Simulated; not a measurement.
# VSi2P4 bilayer (AB) in a perpendicular field, part 2 of 3

Aim: how the VSi2P4 bilayer (AB) screens a field along its normal, and what the field does to its bands. A positive field points along +c.

Plane-wave DFT, PBE+U-D4, built-in PAW.

So far. Step 2 (Relaxation): The lattice constant a goes from 3.480 to 3.487 Å.

### 3. Atoms held, field 0

A sawtooth potential applies the field, turning back in the middle of the vacuum. With the dipole correction the typed value is the field outside the slab. The induced dipole is small, so the SCF threshold is tight.

The cell differs from the one that the last finished run ended in (c 70.364 → 39.359 Å).

input.yaml

```yaml
crystal:
  lattice:
    - [3.4869569845, 0.0, 0.0]
    - [-1.7434784922, 3.0197933305, 0.0]
    - [0.0, 0.0, 39.3594787412]
  atoms:
    - { symbol: P, position: [0.0, 0.0, 0.2286615648], spin: -0.01 }
    - { symbol: Si, position: [0.3333333333, 0.6666666667, 0.2544859756] }
    - { symbol: P, position: [0.3333333333, 0.6666666667, 0.3113746295], spin: -0.11 }
    - { symbol: V, position: [0.0, 0.0, 0.3456696988], spin: 1.15 }
    - { symbol: P, position: [0.3333333333, 0.6666666667, 0.3799297493], spin: -0.11 }
    - { symbol: Si, position: [0.3333333333, 0.6666666667, 0.4367565267] }
    - { symbol: P, position: [0.0, 0.0, 0.4625787022], spin: -0.01 }
    - { symbol: P, position: [0.3333333333, 0.6666666667, 0.5374629296], spin: -0.01 }
    - { symbol: Si, position: [0.6666666667, 0.3333333333, 0.5632203618] }
    - { symbol: P, position: [0.6666666667, 0.3333333333, 0.6200904517], spin: -0.11 }
    - { symbol: V, position: [0.3333333333, 0.6666666667, 0.6543659256], spin: 1.14 }
    - { symbol: P, position: [0.6666666667, 0.3333333333, 0.6886260616], spin: -0.11 }
    - { symbol: Si, position: [0.6666666667, 0.3333333333, 0.7455142014] }
    - { symbol: P, position: [0.3333333333, 0.6666666667, 0.7713384352], spin: -0.01 }
magnetization:
  spin_polarized: true
kpoints:
  mp_grid: { grid: [18, 18, 1] }
  band_path:
    path: [[0, 0, 0], [0.5, 0, 0], [0.33333333, 0.33333333, 0], [0, 0, 0]]
    npoints: 16
hamiltonian:
  xc: pbe
  dispersion: d4
  hubbard: { sites: [{ species: V, l: d, u_eff: 4.0 }] }
scf:
  occupations: { method: fermi_dirac, width: 0.05 }
  convergence: { dr2_threshold: 1.0e-10 }
efield:
  axis: 3
  dipole_correction: true
  ramp_position: 0.97
  ramp_width: 0.06
  amplitude: 0
output:
  dos: { projected: true, e_range: [-6, 5] }
  bader: true
  write_potential: true
  write_density: true
  volumetric_format: npy
  elf: true
```

Command:

```sh
$ dft run input.yaml --threads 4 --pin off --max-ram 12288MiB --backend cpu --events-out ev --progress --plain --runs-dir out
```

Numbers of over 12 decimals in the logs are rounded to 6 here.

The program printed:

```text
[...]
Crystal: 14 atoms, lattice volume = 414.451 Å³
Basis set: ecut = 420 eV, 8093 PW (Γ)
Bands: 57, of which v1, the nominal top of the filled ones, is band 41 counted from 1 (40 counted from 0)
Symmetry: 6 space group operations
k-points: 37 of 324 (time reversal used)
[...]
Starting moments: Σ|m| = 2.77 μB on 10 of 14 sites
[...]
SCF iter   1: F=—  HF=-14415.270205 eV  |F-HF|=—  |Δ(HF+E_count)|=         —  Δρ=2.30e-2 (↑2.30e-2 ↓2.19e-2)  dr2=9.61e0  dr2_m=9.18e-2  M=1.963 μB ∫|m|=3.067 μB  β_m=1.00  ethr=3.10e-3  p=-0.000 e·Å  D=-2.42e-9 V/Å  ΔV_dip=0.00 eV  dr2_dipole=1.50e-5  V_vac-E_F(+/−)=6.81/6.81 eV  ⟨swp⟩=10.4  Hψ=24465  notcnv=0  defer=32
efield: sawtooth ramp at fractional position 0.9700 (set: `efield.ramp_position`, or a place that a band, a saddle search or an elastic batch's reference lends), width 0.0600; the density the first Hamiltonian is built on has a dipole p = -0.000 e·Å; the dipole correction subtracts the counter field D = -2.42e-9 V/Å, which shifts the + side's vacuum level by +0.00 eV against the − side's; the planar-averaged density in the ramp window peaks in size at 3.6e-7 e/Å³
[...]
SCF iter   2: F=—  HF=-14414.722077 eV  |F-HF|=—  |Δ(HF+E_count)|=   5.48e-1  Δρ=1.89e-2 (↑1.89e-2 ↓1.38e-2)  dr2=9.76e0  dr2_m=2.01e-1  M=2.301 μB ∫|m|=3.936 μB  β_m=1.00  ethr=3.10e-3  p=-0.000 e·Å  D=-3.49e-8 V/Å  ΔV_dip=0.00 eV  dr2_dipole=3.47e-4  V_vac-E_F(+/−)=7.30/7.30 eV  ⟨swp⟩=2.9  Hψ=7951  notcnv=0  defer=538  κ⁻¹=1.0e0(r=1)
[...]
SCF iter  16: F=—  HF=-14414.222384 eV  |F-HF|=—  |Δ(HF+E_count)|=   3.39e-2  Δρ=3.38e-3 (↑3.38e-3 ↓1.41e-3)  dr2=1.58e0  dr2_m=6.34e-3  M=2.256 μB ∫|m|=4.273 μB  β_m=1.20  ethr=2.75e-6  p=0.023 e·Å  D=1.01e-2 V/Å  ΔV_dip=-0.40 eV  dr2_dipole=8.45e-1  V_vac-E_F(+/−)=5.36/5.76 eV  ⟨swp⟩=3.0  Hψ=7736  notcnv=0  defer=554  κ⁻¹=1.0e0(r=1)
density mixer auto → broyden: no gap read (density of states about μ 0.43 of a free-electron gas's, 32 screened modes)
SCF iter  17: F=—  HF=-14414.192515 eV  |F-HF|=—  |Δ(HF+E_count)|=   2.99e-2  Δρ=5.95e-4 (↑5.95e-4 ↓4.90e-4)  dr2=1.97e-2  dr2_m=7.03e-5  M=2.175 μB ∫|m|=4.221 μB  β_m=1.20  ethr=2.75e-6  p=-0.002 e·Å  D=-1.09e-3 V/Å  ΔV_dip=0.04 eV  dr2_dipole=7.91e-3  V_vac-E_F(+/−)=5.55/5.51 eV  ⟨swp⟩=2.5  Hψ=6492  notcnv=0  defer=569  κ⁻¹=1.3e-3(r=2)
[...]
SCF iter  55: F=-14414.214573 eV  HF=-14414.214573 eV  |F-HF|=2.18e-11  |Δ(HF+E_count)|=  6.73e-11  Δρ=3.35e-8 (↑3.35e-8 ↓2.66e-8)  dr2=3.91e-11  dr2_m=2.10e-12  M=2.009 μB ∫|m|=3.576 μB  ethr=1.00e-12  p=-0.001 e·Å  D=-2.25e-4 V/Å  ΔV_dip=0.01 eV  dr2_dipole=3.51e-12  V_vac-E_F(+/−)=5.44/5.43 eV  ⟨swp⟩=2.3  Hψ=7585  notcnv=0
SCF 1 converged in 55 iterations: F = -14414.214573 eV  dr2 = 3.91e-11
[...]
this state was not tested for a lower state beside it, because the mixer in use, unlike msr1, does not test its closes by its own steps (another_mixer; see scf.mixing.algorithm and scf.lower_state_search)
NSCF: frozen V_eff on 49 k-points
efield: sawtooth ramp at fractional position 0.9700 (kept from the solve that this one continues, or follows in the run), width 0.0600; the density the first Hamiltonian is built on has a dipole p = -0.001 e·Å; the dipole correction subtracts the counter field D = -2.25e-4 V/Å, which shifts the + side's vacuum level by +0.01 eV against the − side's; the planar-averaged density in the ramp window peaks in size at 4.6e-7 e/Å³
SCF converged after 55 iterations
Magnetization: 2.0088 μB (42.0044 up, 39.9956 down)
Absolute magnetization: 3.5776 μB (∫|ρ↑−ρ↓|, with the PAW one-centre terms)
[...]
Per-site moments (μB) at R_I (Å): [(-0.00887654, 0.930286), (0.0037577, 0.923632), (-0.106818, 0.923632), (1.145618, 0.999519), (-0.105952, 0.922627), (0.00348732, 0.922627), (-0.00949095, 0.930269), (-0.00956163, 0.929796), (0.00353119, 0.923331), (-0.106219, 0.923331), (1.143500, 0.999519), (-0.106221, 0.923624), (0.00375957, 0.923624), (-0.00879046, 0.930284)]
Free energy (F): -14414.214573 eV
[...]
Internal energy: -14414.211143 eV  (E = F + TS)
E sigma→0 (E₀):  -14414.212858 eV
Entropy (-TS):   -0.003431 eV (-0.245 meV/atom)
Fermi energy:    2.713784 eV
Dipole field:    D = -0.000226 V/Å  (p = -0.000518 e·Å, saw-weighted, corrected)
Work function:   Φ+ = 5.4437 eV   Φ− = 5.4348 eV
Levels:          The Fermi level and band energies are counted from a zero that moves with the ramp; work functions are not
[...]
--- Band table (eV; the first three rows and the last of 74) ---
  k-point 0 ↑: bands = [... 37 lower, 1.9212, 1.9212, 1.9430, 1.9430, 2.6371, 5.2095, 5.2095, 5.2361, ... 12 higher]
  k-point 1 ↑: bands = [... 37 lower, 1.8474, 1.8629, 1.8862, 1.9675, 2.6151, 5.1034, 5.1226, 5.2723, ... 12 higher]
  k-point 2 ↑: bands = [... 37 lower, 1.7223, 1.7459, 1.7692, 1.9786, 2.5186, 4.8161, 4.8852, 4.9541, ... 12 higher]
  k-point 36 ↓: bands = [... 37 lower, 1.2087, 1.8691, 1.8938, 4.1483, 4.1889, 4.4731, 4.6352, 4.8838, ... 12 higher]
Occupation matrices written to <dir>
--- Bader charges: 14 sites ---
  site symbol  charge [e]  shift [e]    m [muB]
     0      P     -1.3901     0.0216    -0.0179
     1     Si      1.8887     0.0287     0.0026
     2      P     -1.1436     0.0080    -0.1237
     3      V      1.2897     0.0020     1.2822
     4      P     -1.1444     0.0080    -0.1220
     5     Si      1.8862     0.0284     0.0021
     6      P     -1.3866     0.0214    -0.0189
     7      P     -1.3889     0.0212    -0.0188
     8     Si      1.8869     0.0282     0.0025
     9      P     -1.1422     0.0080    -0.1221
    10      V      1.2891     0.0020     1.2800
    11      P     -1.1436     0.0080    -0.1220
    12     Si      1.8888     0.0287     0.0026
    13      P     -1.3903     0.0216    -0.0177
  estimated error of the sums over rays = 7.7e-4 e
```

It took 5.6 min on 4 threads of Arm Neoverse V1, shared host; peak memory 2.4 GiB; 22 min of CPU time.

In the SCF lines HF is the Harris–Foulkes energy and dr2 the Hartree energy of the density residual, in eV; the loop may stop once dr2 is under the threshold and the program's other checks hold. Hψ counts applications of the Hamiltonian.

This step gave:

```yaml
energy_at_zero_smearing: -14414.2129 eV
dipole_along_the_normal: -5.18e-4 e·Å
gap_along_the_path: 0.1653 eV
ionisation_energy_upper_face: 5.520 eV
electron_affinity_upper_face: 5.355 eV
gap_the_smaller_of_path_and_mesh: 0.1653 eV
```

The electron's electrostatic potential energy less the Fermi level oscillates, so the rows of the table below give means over windows of 3.94 Å about each position, cut where the curve ends. Its maxima inside the range that stand out by 2 % of the span (Å: eV): 11.8: -4.22, 15.5: -4.23, 19.7: -1.02, 23.9: -4.21, 27.6: -4.21. Its minima: 9.6: -7.53, 13.6: -7.78, 17.6: -7.59, 21.7: -7.56, 25.8: -7.77, 29.7: -7.52.

Running mean over a fixed 2.8 Å (it still follows the layers) of the planar mean; the ramp of the sawtooth is left out. Table of electron's electrostatic potential energy less the Fermi level by z; means over each step:

z (Å), electron's electrostatic potential energy less the Fermi level (eV) and a bar from the least value:
```
     5.47       5.16 ##############################
     9.41      -4.51 ####
    13.35      -6.12 
    17.29      -5.37 ##
    21.23      -4.65 ####
    25.17      -6.13 
    29.11      -5.49 ##
    33.05       4.04 ###########################
```

The density of states has structure finer than the step of the table below, so its rows give means over 0.2 eV, whole bins alone (the curve runs from -6 to 2.08 eV). Peaks (eV: height): total -4.98: 15.2, -2.06: 17.4, -1.86: 15.4, -1.70: 17.3, -1.34: 17.2, -1.20: 19.1, -1.04: 16.4; up -4.98: 8.55, -2.06: 10.1, -1.86: 9.57, -1.64: 8.92, -1.53: 8.86, -1.34: 13.2, -1.20: 13.1; down -4.54: 7.37, -3.93: 7.48, -2.44: 8.58, -2.06: 7.36, -1.70: 9.09, -1.42: 7.02, -1.04: 9.45.

Table of density of states by energy, zero at the Fermi level of the run, which the smearing sets inside the gap; means over each step; values in states/eV a cell:

```
energy (eV)   total      up   down
       -5.8   0.714   0.357  0.356
       -5.6   0.698   0.349  0.348
       -5.4    1.27   0.622  0.651
       -5.2    4.61    3.04   1.56
       -5.0    10.9    5.89   5.04
       -4.8    4.92    1.96   2.96
       -4.6    8.21    4.15   4.06
       -4.4    4.91    2.06   2.84
       -4.2    4.73    2.87   1.85
       -4.0    9.20    4.42   4.78
       -3.8    6.10    3.05   3.06
       -3.6    6.33    3.32   3.01
       -3.4    8.08    4.66   3.42
       -3.2    7.20    3.11   4.09
       -3.0    7.75    4.43   3.32
       -2.8    9.82    5.53   4.30
       -2.6    10.9    5.43   5.45
       -2.4    10.0    5.00   5.02
       -2.2    11.0    6.44   4.53
       -2.0    10.8    6.37   4.39
       -1.8    12.3    6.85   5.44
       -1.6    11.6    7.37   4.26
       -1.4    13.1    8.01   5.08
       -1.2    14.8    8.37   6.40
       -1.0    13.4    5.77   7.63
       -0.8    7.33    2.54   4.79
       -0.6    2.29   0.389   1.90
       -0.4    1.86   0.325   1.53
       -0.2    1.26   0.346  0.910
        0.0  0.0690  0.0690      0
        0.2    1.31    1.31      0
        0.4    1.73    1.73      0
        0.6    1.50    1.50      0
        0.8    1.73    1.03  0.701
        1.0    2.53    1.07   1.46
        1.2    7.09    4.88   2.21
        1.4    6.35    2.86   3.49
        1.6    5.79    3.92   1.88
        1.8    7.01    4.67   2.33
```

Projected DOS per atom over height of the atomic layer and energy from the Fermi level. Layers: P Si P V P Si P P Si P V P Si P from below.

Ten even steps from '_' (0.00 states/eV) to '@' (2.00 states/eV), each cell a mean:
```
::::..**..::::::::..**..::::
......**__........__**__....
______@@____________%%______
______::____________::______
______--____________--______
______..____________..______
______..____________..______
____..::::__::::__::::..__..
==__##%%**__====__**%%##__++
++..++@@++..----..++@@++..++
++..==**==..====..==**==..**
==..--**--..====..--**--..--
==::==--==::====::======::--
==::::----::====::::::::::==
--::::::::::----::::::::::--
::..::::::..::::..::::::..::
::::--::--::----::--::--::::
....::..::........::..::....
....::..--::....::::..::::::
::----..------------..----::
____________________________
____________________________
```
Columns: height of the atomic layer (Å) from 9 to 30.4 (not evenly spaced); rows upwards: energy from the Fermi level (eV) from -5.96 to 2.05.

Projected DOS per atom, spin up over height of the atomic layer and energy from the Fermi level. Layers: P Si P V P Si P P Si P V P Si P from below.

Ten even steps from '_' (0.00 states/eV) to '@' (1.56 states/eV), each cell a mean:
```
......==............++::....
____..==......__....==..____
______##..__________**______
______::____________::______
______==____________==______
______..____________..______
____________________________
____________________________
::__--++--__::--__--**--__--
==__--@@--__::::__--@@--__--
--__::##::__::::__--##::..--
::..::##::..::::..::##::..::
::..::--::..::::..::--::..::
::..::--::..::::..::::::..::
............................
............................
....::..::..::::..::..::....
..__..__..__....__..__..__..
......__............__......
::::::..::::::::::::..::::::
____________________________
____________________________
```
Columns: height of the atomic layer (Å) from 9 to 30.4 (not evenly spaced); rows upwards: energy from the Fermi level (eV) from -5.96 to 2.05.

Projected DOS per atom, spin down over height of the atomic layer and energy from the Fermi level. Layers: P Si P V P Si P P Si P V P Si P from below.

Values in states/eV, 22 rows by 14 columns, each cell a mean:
```
0.17 0.23 0.04 0.56 0.06 0.26 0.20 0.19 0.25 0.05 0.53 0.04 0.22 0.17
0.09 0.11 0.02 0.60 0.03 0.14 0.11 0.09 0.12 0.03 0.61 0.03 0.11 0.09
0.04 0.06 0.04 0.77 0.04 0.06 0.05 0.05 0.06 0.04 0.72 0.04 0.06 0.04
0.02 0.02 0.01 0.20 0.01 0.02 0.02 0.02 0.03 0.01 0.21 0.01 0.02 0.02
0.00 0.00 0.00 0.00 0.00 0.00 0.00 0.00 0.00 0.00 0.00 0.00 0.00 0.00
0.00 0.00 0.00 0.01 0.00 0.00 0.00 0.00 0.00 0.00 0.01 0.00 0.00 0.00
0.04 0.01 0.11 0.20 0.12 0.01 0.09 0.09 0.01 0.13 0.21 0.11 0.01 0.05
0.11 0.01 0.28 0.32 0.32 0.03 0.27 0.31 0.03 0.37 0.35 0.30 0.02 0.12
0.56 0.07 0.94 0.78 0.82 0.08 0.38 0.38 0.08 0.80 0.80 0.94 0.07 0.55
0.45 0.11 0.51 0.44 0.52 0.10 0.30 0.32 0.10 0.51 0.41 0.48 0.11 0.42
0.57 0.16 0.41 0.27 0.40 0.16 0.44 0.43 0.16 0.39 0.26 0.42 0.17 0.61
0.42 0.18 0.38 0.19 0.37 0.18 0.44 0.40 0.18 0.38 0.18 0.38 0.18 0.41
0.42 0.26 0.49 0.23 0.54 0.24 0.43 0.44 0.26 0.54 0.25 0.49 0.27 0.42
0.39 0.26 0.25 0.14 0.27 0.25 0.40 0.40 0.24 0.25 0.13 0.23 0.25 0.38
0.33 0.22 0.30 0.16 0.31 0.22 0.35 0.34 0.22 0.31 0.16 0.31 0.22 0.33
0.25 0.19 0.23 0.12 0.23 0.20 0.27 0.26 0.20 0.25 0.13 0.24 0.19 0.26
0.28 0.24 0.41 0.18 0.37 0.21 0.33 0.32 0.20 0.36 0.17 0.39 0.22 0.26
0.16 0.16 0.26 0.09 0.26 0.17 0.17 0.18 0.18 0.28 0.10 0.28 0.17 0.17
0.21 0.22 0.30 0.09 0.31 0.22 0.21 0.22 0.23 0.31 0.09 0.31 0.23 0.22
0.28 0.30 0.29 0.05 0.29 0.31 0.35 0.33 0.28 0.25 0.05 0.25 0.27 0.26
0.06 0.05 0.02 0.00 0.02 0.07 0.08 0.08 0.07 0.01 0.00 0.01 0.05 0.06
0.04 0.04 0.01 0.00 0.01 0.03 0.04 0.04 0.03 0.01 0.00 0.01 0.04 0.04
```
Columns: height of the atomic layer (Å) from 9 to 30.4 (not evenly spaced); rows upwards: energy from the Fermi level (eV) from -5.96 to 2.05.

Deep bands are left out, so band numbers here count from the lowest band kept and differ from the log's. The electronic bands at the labelled points (eV, zero at the Fermi level of the run, which the smearing sets inside the gap; # counts the bands kept):

| point | up #24 | up #25 | up #26 | up #27 | down #20 | down #21 | down #22 | down #23 |
| --- | --- | --- | --- | --- | --- | --- | --- | --- |
| Γ | -0.77 | -0.08 | 2.50 | 2.50 | -0.12 | -0.12 | -0.11 | -0.11 |
| halfway | -1.11 | -0.76 | 1.31 | 1.45 | -0.92 | -0.82 | -0.80 | -0.60 |
| M | -0.85 | -0.83 | 0.48 | 0.51 | -1.33 | -1.32 | -0.75 | -0.73 |
| halfway | -1.16 | -1.00 | 0.26 | 0.28 | -1.67 | -1.43 | -1.07 | -0.91 |
| K | -0.83 | -0.81 | 0.09 | 0.11 | -1.55 | -1.51 | -0.84 | -0.82 |
| halfway | -1.10 | -0.82 | 1.22 | 1.28 | -1.15 | -0.99 | -0.94 | -0.63 |
| Γ | -0.77 | -0.08 | 2.50 | 2.50 | -0.12 | -0.12 | -0.11 | -0.11 |

Spin density in the ca plane at fractional y = 0.667, with atoms of Si and P and V within 0.2 Å of it.

Values in units of 1e-2 e/Å³, 5 rows by 16 columns, each cell a mean:
```
 0.0  0.0  0.0  0.0  0.0  0.0 -0.1 -0.1  0.0 -0.1 -0.2  1.1  4.3  0.3 -0.2  0.0
 0.0  0.0  0.0  0.0  0.0  0.0  0.0  0.0  0.0 -0.1 -1.1  0.1  3.0 -1.0 -0.6  0.0
 0.0  0.0  0.0  0.0  0.0  0.0  0.0  0.0  0.0  0.2 -1.7 -2.1 -0.1 -2.7 -0.6  0.2
 0.0  0.0  0.0  0.0  0.0  0.0  0.0  0.0  0.0  0.5 -0.6 -1.9 -0.8 -1.8  0.1  0.3
 0.0  0.0  0.0  0.0  0.0  0.0  0.0  0.0  0.0 -0.1 -1.9 -1.1  1.8 -2.3 -1.0  0.0
```
Columns run along c (16.0 Å, from fractional 0.04 to 0.44 of the cell), rows up along a (3.5 Å). Atoms in or near the plane, at fractional coordinates: Si at (0.25, 0.33), P at (0.31, 0.33), P at (0.38, 0.33), Si at (0.44, 0.33).

ELF in the ca plane at fractional y = 0.667, with atoms of Si and P and V within 0.2 Å of it. It is the smooth field of the valence electrons, not physical close to the nuclei.

Ten even steps from '0' (0.00) to '9' (0.94), each cell a mean:
```
00000024677776631012442100244210135677762001
00000125777666531001221000122100135666773000
00000013567777752224664111466422246777652024
00000001234678755567898524898766557876420268
00000000012465337886357535753688733564200599
00000000001232338994004535400499834232101799
00000000001343338995016535620599833343101699
00000000113577656777788535887777646775310389
00000002356678754346887313688643457887531146
```
Columns run along c (16.0 Å, from fractional 0.13 to 0.53 of the cell), rows up along a (3.5 Å). Atoms in or near the plane, at fractional coordinates: Si at (0.25, 0.33), P at (0.31, 0.33), P at (0.38, 0.33), Si at (0.44, 0.33).

Electrostatic potential energy in the ca plane at fractional y = 0.667, with atoms of Si and P and V within 0.2 Å of it. With pseudopotentials it is smooth inside the atoms' cores, unlike the true potential.

Ten even steps from '0' (-59 eV) to '9' (8 eV), each cell a mean:
```
99888999999998889998889999988999888899999999
99888999999998888998889999988899888899999999
98888999999988889999899889988999988889999999
77889999998778899999998767899999998877899999
12589999974125899999986444699999998511489999
00379999961003899999985555589999997200179999
00479999972004899999985454589999997300279999
45789999986457899999997545799999998744689999
88889999998888899999998888899999998888999999
```
Columns run along c (16.0 Å, from fractional 0.43 to 0.84 of the cell; values clipped at the 3rd and 97th percentile), rows up along a (3.5 Å). Atoms in or near the plane, at fractional coordinates: Si at (0.44, 0.33), P at (0.54, 0.33), V at (0.65, 0.33), P at (0.77, 0.33).

The gap is 0.17 eV, with the valence edge 5.52 eV and the conduction edge 5.36 eV under the upper vacuum level.

### 4. Single point, field 0.1 V/Å

Changes to input.yaml since step 3:

```diff
@@ -37,8 +37,6 @@
   dipole_correction: true
-  ramp_position: 0.97
-  ramp_width: 0.06
-  amplitude: 0
+  ramp_position: 0.9687
+  ramp_width: 0.0625
+  amplitude: 0.1
 output:
-  dos: { projected: true, e_range: [-6, 5] }
-  bader: true
   write_potential: true
@@ -46,2 +44 @@
   volumetric_format: npy
-  elf: true
```

The program printed:

```text
[...]
Crystal: 14 atoms, lattice volume = 414.451 Å³
Basis set: ecut = 420 eV, 8093 PW (Γ)
Bands: 57, of which v1, the nominal top of the filled ones, is band 41 counted from 1 (40 counted from 0)
Symmetry: 6 space group operations
k-points: 37 of 324 (time reversal used)
[...]
Starting moments: Σ|m| = 2.77 μB on 10 of 14 sites
[...]
k-point 1 ↑: bands = [... 37 lower, 1.8414, 1.8415, 1.9084, 1.9735, 2.6158, 5.0802, 5.1451, 5.2528, ... 12 higher]
  k-point 2 ↑: bands = [... 37 lower, 1.7026, 1.7654, 1.7670, 1.9807, 2.5198, 4.8044, 4.8880, 4.9507, ... 12 higher]
  k-point 36 ↓: bands = [... 37 lower, 1.2349, 1.8374, 1.9246, 4.1331, 4.2089, 4.4568, 4.6617, 4.8787, ... 12 higher]
Occupation matrices written to <dir>
[key lines of the parts left out:]
SCF converged after 46 iterations
Magnetization: 2.0107 μB (42.0054 up, 39.9946 down)
Free energy (F): -14414.221162 eV
Fermi energy:    2.710312 eV
Dipole field:    D = 0.057773 V/Å  (p = 0.132324 e·Å, saw-weighted, corrected)
```

It took 4.3 min on 4 threads; peak memory 2.5 GiB.

The dipole is 0.132 e·Å, and the gap 0.137 eV.

(Continued in part 3 of 3.)

[Logs are printed without paths, hosts, clocks, repeated set-up lines and the standing remarks that a program may print on its own settings, such as how far it seeks lower states.]

[Hosts, paths, dates, database ids (printed as entryN), source tags and the programs' standing remarks are cut or masked in the printed files.]

[Maps of the electrostatic potential energy from the program leave out the sawtooth potential of an applied field or a dipole correction, so their vacuum need not be flat; planar profiles and work functions include it.]
